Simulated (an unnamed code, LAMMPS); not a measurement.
# Glassy 71SiO2-12Al2O3-8ZnO-8Li2O (mol %) (152 atoms): cheaper and dearer calculations compared, part 3 of 3

Aim: see how far forces, energy, pressure and gap of glassy 71SiO2-12Al2O3-8ZnO-8Li2O (mol %) (152 atoms) move when the settings change, and what each change costs. A setting counts as converged where the r.m.s. difference of forces stays under 1 % of the r.m.s. force.

unnamed code; Kohn-Sham DFT, PBE, PAW (set soft_2), plane waves.

The cell: 34 Si, 12 Al, 4 Zn, 8 Li and 94 O. The quench rate of 50 K/ps is many orders above laboratory rates. The starting topology of bonds comes from the classical model. Only the Γ point is sampled in the main run, in a cell whose shortest periodic width is 12 Å.

So far. Step 8 (A changed input): The fault in the input: too few bands (scf.n_extra_bands = 0 and scf.occupations = {"method": "fermi_dirac", "width": 0.3}). The fix is to take out scf.n_extra_bands. Step 9 (Other settings): Forces differ from the reference by 0.6 meV/Å r.m.s., 0.044 % of their size, well within a tolerance of 1 %.

## (11) The reference in detail

With the settings judged, the reference run is read for its physics.

Neighbours are counted within 2.12 Å (O-Si), 2.49 Å (O-Al), 2.52 Å (O-Li), 2.38 Å (O-Zn).

Length of the force by element and coordination:

| element | coordination | atoms | mean length of the force (eV/Å) | spread | least | most |
| --- | --- | --- | --- | --- | --- | --- |
| Al | all | 12 | 1.62 | 0.837 | 0.284 | 2.93 |
| Al | 4 | 9 | 1.65 | 0.885 | 0.284 | 2.93 |
| Al | 5 | 3 | 1.54 | 0.666 | 0.797 | 2.41 |
| Li | all | 8 | 0.508 | 0.163 | 0.251 | 0.863 |
| Li | 3 | 5 | 0.474 | 0.113 | 0.251 | 0.556 |
| Li | 4 | 2 | 0.416 | 0.0174 | 0.398 | 0.433 |
| Li | 5 | 1 | 0.863 | 0 | 0.863 | 0.863 |
| O | all | 94 | 1.92 | 0.944 | 0.166 | 4.64 |
| O | 2 | 56 | 1.84 | 0.880 | 0.166 | 4.64 |
| O | 3 | 34 | 2.09 | 1.05 | 0.408 | 4.48 |
| O | 4 | 4 | 1.42 | 0.451 | 0.747 | 1.92 |
| Si | all | 34 | 3.03 | 1.48 | 0.496 | 7.37 |
| Zn | all | 4 | 1.25 | 0.223 | 0.940 | 1.57 |
| Zn | 3 | 1 | 1.57 | 0 | 1.57 | 1.57 |
| Zn | 4 | 3 | 1.14 | 0.144 | 0.940 | 1.25 |

Löwdin charges by element and coordination (they lack the spilled electrons, 0.063 e an atom on average):

| element | coordination | atoms | mean charge (e) | spread | least | most |
| --- | --- | --- | --- | --- | --- | --- |
| Al | all | 12 | 1.35 | 0.0147 | 1.32 | 1.37 |
| Al | 4 | 9 | 1.35 | 0.0123 | 1.33 | 1.37 |
| Al | 5 | 3 | 1.33 | 0.0113 | 1.32 | 1.35 |
| Li | all | 8 | 0.816 | 0.0103 | 0.800 | 0.833 |
| Li | 3 | 5 | 0.819 | 0.0105 | 0.805 | 0.833 |
| Li | 4 | 2 | 0.817 | 0.0013 | 0.816 | 0.818 |
| Li | 5 | 1 | 0.800 | 0 | 0.800 | 0.800 |
| O | all | 94 | -0.841 | 0.0618 | -1.02 | -0.752 |
| O | 2 | 56 | -0.816 | 0.0409 | -0.970 | -0.765 |
| O | 3 | 34 | -0.872 | 0.0693 | -1.02 | -0.752 |
| O | 4 | 4 | -0.911 | 0.0636 | -0.999 | -0.821 |
| Si | all | 34 | 1.76 | 0.0266 | 1.71 | 1.81 |
| Zn | all | 4 | 1.51 | 0.0026 | 1.50 | 1.51 |
| Zn | 3 | 1 | 1.51 | 0 | 1.51 | 1.51 |
| Zn | 4 | 3 | 1.51 | 0.003 | 1.50 | 1.51 |

Density of states as counts of states in windows of 1 eV (from the Fermi level), total and the larger projections:

| from (eV) | to (eV) | total | O p | Si p | Zn d |
| --- | --- | --- | --- | --- | --- |
| -10 | -9 | 15.6 | 10.5 | 0.7 | 0.0 |
| -9 | -8 | 19.2 | 13.3 | 1.3 | 0.1 |
| -8 | -7 | 26.6 | 19.1 | 2.5 | 0.6 |
| -7 | -6 | 55.3 | 38.8 | 6.9 | 5.0 |
| -6 | -5 | 70.7 | 42.5 | 6.0 | 17.2 |
| -5 | -4 | 71.7 | 51.7 | 4.6 | 9.4 |
| -4 | -3 | 88.1 | 75.1 | 3.8 | 3.3 |
| -3 | -2 | 100.0 | 90.4 | 2.6 | 2.2 |
| -2 | -1 | 97.3 | 91.0 | 1.5 | 1.4 |
| -1 | 0 | 55.9 | 53.3 | 0.6 | 0.5 |
| 0 | 1 | 1.3 | 1.3 | 0.0 | 0.0 |
| 1 | 3 | 0.0 | 0.0 | 0.0 | 0.0 |
| 3 | 4 | 3.8 | 0.5 | 0.2 | 0.0 |
| 4 | 5 | 4.5 | 0.5 | 0.3 | 0.0 |

The curve was stored every 0.100 eV, coarse against its broadening of 0.08 eV, so these counts are rough.

With fixed occupations the program's Fermi level is the highest filled level; weight inside the gap is the broadening of levels at its edges.

Between -26 and -10 eV lie 190 more states.

The levels nearest the highest filled one (over half full), pooled over k-points and spins:

| level less the highest filled one (eV) | occupation |
| --- | --- |
| -0.386 | 2 |
| -0.357 | 2 |
| -0.318 | 2 |
| -0.247 | 2 |
| -0.167 | 2 |
| 0 | 2 |
| 3.34 | 0 |
| 3.90 | 0 |
| 4.44 | 0 |
| 4.88 | 0 |
| 5.02 | 0 |
| 5.19 | 0 |

Electrostatic potential energy in the bc plane at fractional x = 0.435, with atoms of Si and Zn and Li and O within 0.2 Å of it. With pseudopotentials it is smooth inside the atoms' cores, unlike the true potential.

Ten even steps from '0' (-34 eV) to '9' (11 eV), each cell a mean:
```
99999999999987788874224799999999999
99998999999852268888778999999999999
99842489999852268999899999999999999
99710179999887789998888999999999999
99975799999999999987556789999999999
99999999999999999975454689999998899
99999999999999999985454689999876778
99999999999999999987767889998754457
32699999999999888621489999998645556
10389999999998756400289878898865566
76899999999987645655797535889988889
99888888777842267899997435789999999
99998634435500059999999878888889999
99999745434753489999998668875578999
99999988777899999998882006875578999
99999999999999999975342127998889999
67889999999999999850002689999999987
55578999999999999850002789999866765
66578999999999899875346678887200455
55689999988998788998872017766301575
88999999999998778999984137877888998
99999999999998633788777889988999999
99999999999998300373113789999999999
99999999999999733661001689999999999
```
Columns run along b (12.4 Å; values clipped at the 3rd and 97th percentile), rows up along c (12.4 Å). Atoms in or near the plane, at fractional coordinates: Si at (0.59, 0.29), Zn at (0.59, 0.02), Li at (0.39, 0.91), O at (0.87, 0.21), O at (0.45, 0.05), O at (0.38, 0.47), O at (0.54, 0.61), O at (0.67, 0.38).

ELF in the bc plane at fractional x = 0.435, with atoms of Si and Zn and Li and O within 0.2 Å of it. It is the smooth field of the valence electrons, not physical close to the nuclei.

Ten even steps from '0' (0.01 × 1e-1) to '9' (8.40 × 1e-1), each cell a mean:
```
00000000000001255312111110000110000
02466531000049810011112332100000000
15899984000049920000012332100000000
16997984000000000110011110000000000
03799962000000012221023310000000000
00135420000000012220013420000000000
21100000000221000112101100012321001
77752000002554101478741000136741026
99985100001343225888972000147740059
98984000000011127975993000134310169
89851111000246634799961483000122126
34313676413788983245410484001455201
00037999835985796100013321000244200
00026999833899995100379998303300000
22002565411356630002689689613400001
43200010000000000112489899610000013
22100000000000012331136764201354211
00111000133210034552123321015899840
00231002688741134553269875238967981
01111004899852122211279899537978971
11110003688632565310269998424677620
11100000243115999841124663111111100
00000000000037966841001110012100000
00000000000048999720000110012320000
```
Columns run along b (12.4 Å), rows up along c (12.4 Å). Atoms in or near the plane, at fractional coordinates: Si at (0.59, 0.29), Zn at (0.59, 0.02), Li at (0.39, 0.91), O at (0.87, 0.21), O at (0.45, 0.05), O at (0.38, 0.47), O at (0.54, 0.61), O at (0.67, 0.38).

Mean Löwdin charges: Al +1.35, Li +0.82, O -0.84, Si +1.76, Zn +1.51 e (they miss 1.2 % of the electrons, so they add up to more than the cell's charge).

## (12) Structure statistics

These statistics describe the geometry on which the runs were made.

Density 2.68 g/cm³, 12.64 Å³ an atom.

g(r), total and by pair (bins of 0.2 Å):

| r (Å) | total | O-O | O-Si | O-Al | O-Li | O-Zn | Si-Si |
| --- | --- | --- | --- | --- | --- | --- | --- |
| 1.50 | 1.32 | 0.00 | 4.79 | 0.00 | 0.00 | 0.00 | 0.00 |
| 1.70 | 2.83 | 0.00 | 7.62 | 7.47 | 0.00 | 0.00 | 0.00 |
| 1.90 | 0.56 | 0.00 | 0.07 | 2.48 | 2.43 | 4.42 | 0.00 |
| 2.10 | 0.35 | 0.00 | 0.00 | 0.63 | 2.79 | 3.38 | 0.00 |
| 2.30 | 0.12 | 0.12 | 0.00 | 0.13 | 0.78 | 0.00 | 0.00 |
| 2.50 | 0.80 | 1.92 | 0.00 | 0.00 | 0.52 | 0.31 | 0.00 |
| 2.70 | 1.54 | 3.71 | 0.03 | 0.09 | 0.71 | 0.00 | 0.00 |
| 2.90 | 0.80 | 1.26 | 0.08 | 0.08 | 0.73 | 0.70 | 1.08 |
| 3.10 | 1.07 | 0.87 | 0.32 | 0.71 | 0.65 | 0.42 | 4.76 |
| 3.30 | 1.00 | 0.75 | 0.86 | 1.06 | 0.75 | 0.74 | 0.51 |
| 3.50 | 0.80 | 0.58 | 1.06 | 1.27 | 0.84 | 1.17 | 0.00 |
| 3.70 | 1.02 | 0.73 | 1.51 | 0.89 | 1.32 | 2.08 | 0.29 |
| 3.90 | 1.06 | 0.71 | 1.60 | 1.60 | 1.68 | 0.14 | 0.51 |
| 4.10 | 1.15 | 0.75 | 1.78 | 1.65 | 1.21 | 1.21 | 0.70 |
| 4.30 | 1.14 | 0.71 | 1.50 | 1.90 | 1.10 | 1.55 | 1.44 |
| 4.50 | 0.97 | 0.91 | 0.89 | 1.05 | 1.35 | 1.30 | 1.31 |
| 4.70 | 1.01 | 1.15 | 0.92 | 0.92 | 0.97 | 0.74 | 1.02 |
| 4.90 | 1.01 | 1.47 | 0.65 | 0.57 | 0.97 | 0.84 | 1.10 |
| 5.10 | 1.07 | 1.43 | 0.66 | 0.60 | 0.86 | 0.62 | 1.22 |
| 5.30 | 0.97 | 1.28 | 0.68 | 0.75 | 0.80 | 0.79 | 0.84 |
| 5.50 | 0.94 | 1.04 | 0.83 | 0.79 | 0.57 | 1.00 | 1.01 |
| 5.70 | 0.96 | 0.83 | 1.10 | 0.75 | 1.03 | 1.06 | 1.30 |
| 5.90 | 0.94 | 0.74 | 1.03 | 1.32 | 0.74 | 1.03 | 0.95 |
| 6.10 | 0.97 | 0.82 | 1.10 | 1.10 | 1.20 | 1.04 | 0.92 |

Bonds by pair of elements; cutoffs follow the first minimum of g(r), held within bounds set by covalent radii, and pairs that aren't listed don't count as bonded:

| pair A-B | cutoff (Å) | bonds | mean length (Å) | spread (Å) | shortest (Å) | B about A | A about B |
| --- | --- | --- | --- | --- | --- | --- | --- |
| O-Si | 2.12 | 136 | 1.62 | 0.049 | 1.51 | 1.45 | 4 |
| O-Al | 2.49 | 51 | 1.81 | 0.137 | 1.65 | 0.543 | 4.25 |
| O-Li | 2.52 | 28 | 2.11 | 0.16 | 1.89 | 0.298 | 3.5 |
| O-Zn | 2.38 | 15 | 1.98 | 0.076 | 1.88 | 0.16 | 3.75 |

How many atoms have how many bonded neighbours:

| element | mean | 2 | 3 | 4 | 5 |
| --- | --- | --- | --- | --- | --- |
| Al | 4.25 | 0 | 0 | 9 | 3 |
| Li | 3.5 | 0 | 5 | 2 | 1 |
| O | 2.45 | 56 | 34 | 4 | 0 |
| Si | 4 | 0 | 0 | 34 | 0 |
| Zn | 3.75 | 0 | 1 | 3 | 0 |

Bond angles (no mean is given where the spread exceeds 20°):

| angle | count | mean (°) | spread (°) |
| --- | --- | --- | --- |
| O-Si-O | 204 | 109 | 6.3 |
| O-Al-O | 84 | 108 | 18 |
| Si-O-Si | 46 | 146 | 12 |
| Al-O-Si | 44 | 136 | 19 |
| O-Li-O | 37 | - | - |

Oxygen atoms by the number of network formers (Si, P, Ge, B, Al, As, Ga) bound to them:

| network formers bound to O | O atoms | per cent |
| --- | --- | --- |
| 0 | 0 | 0 |
| 1 | 9 | 9.6 |
| 2 | 78 | 83 |
| 3 | 6 | 6.4 |
| 4 | 1 | 1.1 |

Network units: each former by its oxygen neighbours and how many of them bridge to another former:

| former | O neighbours | bridging O | atoms |
| --- | --- | --- | --- |
| Si | 4 | 3 | 9 |
| Si | 4 | 4 | 25 |
| Al | 4 | 4 | 9 |
| Al | 5 | 5 | 3 |

Bond length by coordination (bonds to H left out):

| element | coordination | atoms | mean bond length (Å) |
| --- | --- | --- | --- |
| Al | 4 | 9 | 1.78 |
| Al | 5 | 3 | 1.88 |
| Li | 3 | 5 | 2.08 |
| Li | 4 | 2 | 2.12 |
| Li | 5 | 1 | 2.19 |
| O | 2 | 56 | 1.64 |
| O | 3 | 34 | 1.83 |
| O | 4 | 4 | 1.95 |
| Zn | 3 | 1 | 2.01 |
| Zn | 4 | 3 | 1.97 |

Rings of the network by King's shortest-path rule, up to 12 atoms, one path for each pair of neighbours; H, halogens, alkali and alkaline-earth atoms are left out, and the last column divides by all other atoms, bonded or not:

| ring size (atoms) | rings | per network atom |
| --- | --- | --- |
| 4 | 4 | 0.028 |
| 6 | 10 | 0.069 |
| 8 | 25 | 0.174 |
| 10 | 26 | 0.181 |
| 12 | 43 | 0.299 |

First main peaks of g(r), for some of the pairs, lie near 2.6 Å (O-O), 1.6 Å (O-Si), 1.8 Å (O-Al), 2.0 Å (O-Li), 2.0 Å (O-Zn) and 3.1 Å (Si-Si). Counting bonds as in the table, 75 % of Al atoms have 4, 62 % of Li atoms have 3, 60 % of O atoms have 2 and all Si atoms have 4 bonded neighbours. The O-Si-O angle averages 109° with a spread of 6°. Counting bonds to Si and Al alone, not to Zn, 83 % of the oxygens join two of these atoms and 10 % one; 6 % join three; 1 % join four. The commonest Si unit has 4 oxygens, 4 of them shared with other formers (25 of 34 atoms). Rings of 12 atoms are the most common (40 % of those counted); sizes run from 4 to 12, where the search stops.

The surroundings of O74, which has 4 bonded neighbours where the commonest count for O is 2, nearest first, numbered as they follow in the input and with coordinates relative to it.

| atom | x | y | z | distance (Å) | bonds | Löwdin charge (e) | Fx | Fy | Fz (eV/Å) |
| --- | --- | --- | --- | --- | --- | --- | --- | --- | --- |
| O74 | 0.00 | 0.00 | 0.00 | 0.00 | 4 | -1.00 | 0.64 | 0.37 | -0.13 |
| Si32 | -1.28 | -0.96 | -0.24 | 1.62 | 4 | 1.73 | 0.29 | 0.97 | 1.96 |
| Li51 | 0.91 | 0.74 | -1.48 | 1.88 | 3 | 0.82 | -0.01 | 0.29 | -0.46 |
| Li54 | -0.01 | 1.74 | 1.24 | 2.14 | 3 | 0.81 | 0.02 | -0.17 | 0.19 |
| Li58 | 1.46 | -1.30 | 0.88 | 2.14 | 4 | 0.82 | -0.16 | -0.22 | -0.33 |
| O142 | -1.45 | -1.79 | 1.16 | 2.58 | 2 | -0.80 | 1.74 | 0.89 | -1.06 |
| O70 | -0.81 | -2.01 | -1.41 | 2.58 | 3 | -0.77 | 2.54 | 0.63 | -0.45 |
| O112 | -2.70 | -0.43 | -0.62 | 2.81 | 2 | -0.83 | -1.07 | 1.08 | 0.17 |
| Al45 | 1.08 | -2.23 | -2.00 | 3.18 | 4 | 1.35 | -0.72 | -0.17 | 0.04 |
| O84 | -1.98 | 2.48 | -0.48 | 3.21 | 2 | -0.79 | 2.04 | -0.98 | -3.99 |
| O64 | 1.77 | -2.70 | -0.50 | 3.27 | 3 | -0.93 | 0.72 | -0.28 | 1.25 |

The column of bonds counts only the pairs O-Si within 2.12 Å, O-Al within 2.49 Å, O-Li within 2.52 Å, O-Zn within 2.38 Å; other neighbours, such as metal atoms beside each other in a compound, aren't counted, and periodic images can show an atom twice.

## (13) Results

| Quantity | Value |
| --- | --- |
| free energy per atom | -634.7064 eV/atom |
| pressure | 6.055 GPa |
| r.m.s. force component | 1.376 eV/Å |
| gap (highest filled to lowest empty level) | 3.345 eV |
| wall time of the 6 DFT runs | 33 min |

What this shows: Tightening the reference moves its forces by 0.058 % with a cutoff of 500 eV and 0.088 % with the k-mesh 2×2×2, within the tolerance. Of the other numerical variants, basis.xc_grid = 1, scf.mixing.algorithm = "anderson", scf.mixing.beta = 0.5, scf.mixing.ndim = 16, scf.occupations.method = "cold" and scf.occupations.width = 0.15 (0.044 %) stays within 1 % of the reference; cutoff 250 eV (12 %) lies over 1 %. The change to functional PBEsol moves the forces by 59 meV/Å r.m.s. (4.3 %).

Between filled and empty levels lie 3.34 eV (at Γ alone); a semilocal functional tends to put such gaps too low. In a disordered cell it changes from sample to sample, and tail or defect levels can set it. Counting bonds as in the table, 75 % of Al atoms have 4, 62 % of Li atoms have 3, 60 % of O atoms have 2 and all Si atoms have 4 bonded neighbours.

**Limits.** The force components of 1.4 eV/Å r.m.s. come partly from thermal motion and partly from the difference between the classical potential and DFT. The pressure of 6.1 GPa is that of one thermal frame, in which the classical model's bond lengths enter as well as the volume, without the kinetic term.

Wall times in the study that this comes from, which may hold more runs than are used here (Li4Al6Zn2Si17O47, 152 atoms), on shared hosts:

| program | run | level | k-mesh | cutoff | hardware | runs | wall time |
| --- | --- | --- | --- | --- | --- | --- | --- |
| unnamed code | SCF and DOS | PBE | 1×1×1 | 420 eV | 4 threads of Arm Neoverse N1 | 2 | 94 s to 2.1 min each |
| unnamed code | SCF and DOS | PBE | 1×1×1 | 500 eV | 4 threads of Arm Neoverse N1 | 1 | 2.5 min |
| unnamed code | SCF and DOS (altered settings) | PBE | 1×1×1 | 250 eV | 4 threads of Arm Neoverse N1 | 1 | 73 s |
| unnamed code | SCF and DOS | PBE | 2×2×2 | 420 eV | 4 threads of Arm Neoverse N1 | 1 | 24 min |
| unnamed code | SCF and DOS | PBEsol | 1×1×1 | 420 eV | 4 threads of Arm Neoverse N1 | 1 | 99 s |

[Logs are printed without paths, hosts, clocks, repeated set-up lines and the standing remarks that a program may print on its own settings, such as how far it seeks lower states.]

[Hosts, paths, dates, database ids (printed as entryN), source tags and the programs' standing remarks are cut or masked in the printed files.]
